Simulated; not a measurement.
# Be2Sn (model cell, started as antifluorite), mode at q = (0, -0.5, -0.5) of 116.1i cm⁻¹, pattern of space group no. 11: energy from the parent against largest atomic shift, fitted and tested on a withheld row

System: Be2Sn (model cell, started as antifluorite), mode at q = (0, -0.5, -0.5) of 116.1i cm⁻¹, pattern of space group no. 11, 2 Sn and 4 Be in the cell. Cell as run: a = 4.074, b = 4.074, c = 5.761 Å, angles 90.0, 90.0, 90.0°, 6 atoms. From the study “Be2Sn (model cell, started as antifluorite): following an unstable mode”.

Method: DFT PBEsol, scalar-relativistic, plane waves, PAW. Settings shared by all rows: cutoff 420 eV, Methfessel-Paxton occupations, smearing width 0.15 eV. Each path keeps the symmetry of its pattern, so a lower phase may lie along a pattern not tried. Spin-orbit coupling is left out, which can matter for the heavy elements here. A phonon run warned that its eigensolver left some bands unconverged in a pass. The starting cell was built on a prototype and not taken from a measurement, so the phase need not exist.

The table, with one value held back:

| largest atomic shift (Å) | energy from the parent (meV/atom) |
| --- | --- |
| 0 | 0.00 |
| 0.04 | -0.95 |
| 0.08 | -3.70 |
| 0.14 | -10.54 |
| 0.22 | -21.45 |
| 0.32 | -27.32 |
| 0.45 | ? |

Q: Choose a law, fit it, and give the withheld energy from the parent (largest atomic shift = 0.45 Å).

**Law.** Measured from the parent, where it is zero, the energy is expanded in even powers of the amplitude, as for a mode whose two signs are alike. In symbols, E = c2 u² + c4 u⁴ + c6 u⁶, with energy from the parent in meV/atom.

**Fit.** Least squares on 5 rows gives c2 = -601.341, c4 = 3266.98 and c6 = 0.62621.

```
largest atomic shift (Å)  computed      fit  computed − fit
                    0.04     -0.95   -0.954           0.004
                    0.08     -3.70   -3.715           0.015
                    0.14    -10.54  -10.531          -0.009
                    0.22    -21.45  -21.452           0.002
                    0.32    -27.32  -27.320           0.000
```

The quadratic term is negative, so the parent is unstable along this mode; the fit's minimum lies at u = 0.303 Å, 27.7 meV/atom down.

**Prediction.** At largest atomic shift = 0.45 Å the law predicts 12.200 meV/atom. The computed value is 13.84 meV/atom, 1.640 above the prediction (13.4 % of it). The row lies beyond the fitted rows, so this is an extrapolation. The miss is 210 times the rms residual of the fit, 0.008.

So the prediction fails: the law follows the fitted rows but not this one.

Wall times in the study that this comes from, which may hold more runs than are used here (PBEsol, Be2Sn, cutoff 420 eV), all on 4 threads of Arm Neoverse V2, shared host:

| run | atoms | k-mesh | q-mesh | runs | wall time |
| --- | --- | --- | --- | --- | --- |
| SCF | 3 | 6×6×6 | – | 1 | 0.41 s |
| cell relaxation | 3 | 12×12×12 | – | 2 | 1.8 to 4.1 s each |
| SCF | 3 | 12×12×12 | – | 1 | 0.87 s |
| DFPT phonons | 3 | 12×12×12 | – | 1 | 8 s |
| DFPT phonons | 3 | 12×12×12 | 4×4×4 | 1 | 3.9 min |
| SCF | 6 | 8×8×6 | – | 24 | 2.3 to 7.9 s each |
| cell relaxation | 6 | 8×8×6 | – | 3 | 11 to 29 s each |
| cell relaxation | 6 | 8×6×8 | – | 1 | 11 s |
| DFPT phonons | 6 | 8×6×8 | – | 1 | 51 s |
| DFPT phonons | 6 | 8×8×6 | – | 1 | 71 s |

[Logs are printed without paths, hosts, clocks, repeated set-up lines and the standing remarks that a program may print on its own settings, such as how far it seeks lower states.]

[Hosts, paths, dates, database ids (printed as entryN), source tags and the programs' standing remarks are cut or masked in the printed files.]
